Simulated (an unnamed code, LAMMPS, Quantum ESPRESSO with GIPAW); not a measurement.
# From local structure to NMR parameters in Si2Al4B6Ca2Na4O23

The model is an aluminoborosilicate glass of 41 atoms, Si2Al4B6Ca2Na4O23, relaxed by DFT.

```csv
atom,surroundings,further,mean bond (Å),bridge angle (°)
Si1,Q4,"next 2 Al, 2 B",1.650,128
Si2,Q4,"next 2 Al, 3 B (an anion bridges three)",1.648,147
Na15,Na[5],-,2.574,-
Na16,Na[5],-,2.434,-
Na17,Na[6],-,2.527,-
Na18,Na[5],-,2.404,-
```

Q: Estimate the NMR parameters of these atoms (PBE; GIPAW shieldings, PAW field gradients).

Shifts follow from reference lines fitted to measured solids with this functional and these files. 23Na: δ = (558.5 − σ) / 1.367, zero at aqueous Na+, fitted to 5 measured sites in Na2S, Na2Si2O5, NaCl, NaF and NaOH, with a scatter of 2.9 ppm (standard error over the points kept); 29Si: δ = (307.6 − σ) / 1.246, zero at TMS, fitted to 11 measured sites in Al2Si2O5(OH)4, Al2SiO5, BaSiO3, Li2Si2O5, LiAlSi2O6, Mg3Si4O10(OH)2, Na2Si2O5, SiO2 and SrLi2SiO4 and others, with a scatter of 1.4 ppm (standard error over the points kept). Those crystals were relaxed in atoms and cell by the unnamed code on the PAW set used for this model (soft_1). The σ that goes into the lines is σ_iso plus the shape term of a spherical sample, 7.7 ppm here. No line is used for 43Ca: fewer than four measured compounds were at hand. The silicon line rests on four-coordinate oxides alone. Of the shifts, some of 23Na (fitted from 7.17 to 49.8 ppm) lie beyond the fitted range, where the error can exceed the scatter.

σ_iso holds no macroscopic shape term. C_Q is for 23Na.

```
atom  σ_iso (ppm)  span (ppm)  δ_iso (ppm)  C_Q (MHz)   η_Q
 Si1        406.4        59.6        -85.5          -     -
 Si2        424.8        75.2       -100.2          -     -
Na15        557.1        31.3         -4.7      -3.50  0.78
Na16        536.3        37.3         10.6      -5.30  0.97
Na17        536.8        33.0         10.2       3.72  0.83
Na18        529.9        36.1         15.3      -5.45  0.54
```

The shares of structural units belong to this one small cell, cooled at 50 K/ps, and are not those of a real glass; strain and the lack of motion tend to raise C_Q of tetrahedral and modifier sites. The response used a single k-point, (¼, ¼, ¼). In tests on three oxide cells of about 25 atoms that left errors of 1 to 3.5 ppm on Si and Al, under 1 ppm on B, Li and H and 5 to 12 ppm on O (r.m.s., against a shifted 2×2×2 mesh); other nuclei were not tested. Spans missed by up to 10 ppm on Si and Al and by tens of ppm on O, so none are given for anions.

Measured cost of this study's runs, whether or not they are used above (PBE, Na4Ca2Al4Si2B6O23, 41 atoms), on shared hosts:

| program | run | k-mesh | cutoff | hardware | wall time |
| --- | --- | --- | --- | --- | --- |
| unnamed code | SCF and fields at the nuclei | 2×2×2 | 420 eV | 4 threads of Arm Neoverse V2 | 23 s |

Each time is that of one step. Some steps read the files of earlier runs, which need not all be listed here.

[Logs are printed without paths, hosts, clocks, repeated set-up lines and the standing remarks that a program may print on its own settings, such as how far it seeks lower states.]

[Hosts, paths, dates, database ids (printed as entryN), source tags and the programs' standing remarks are cut or masked in the printed files.]

[Where a shifted k mesh is named, it is that of the shielding runs; field gradients and relaxations by the unnamed code can have run on the unshifted mesh.]

[This study's Quantum ESPRESSO runs used a patched development version (8.0dev).]
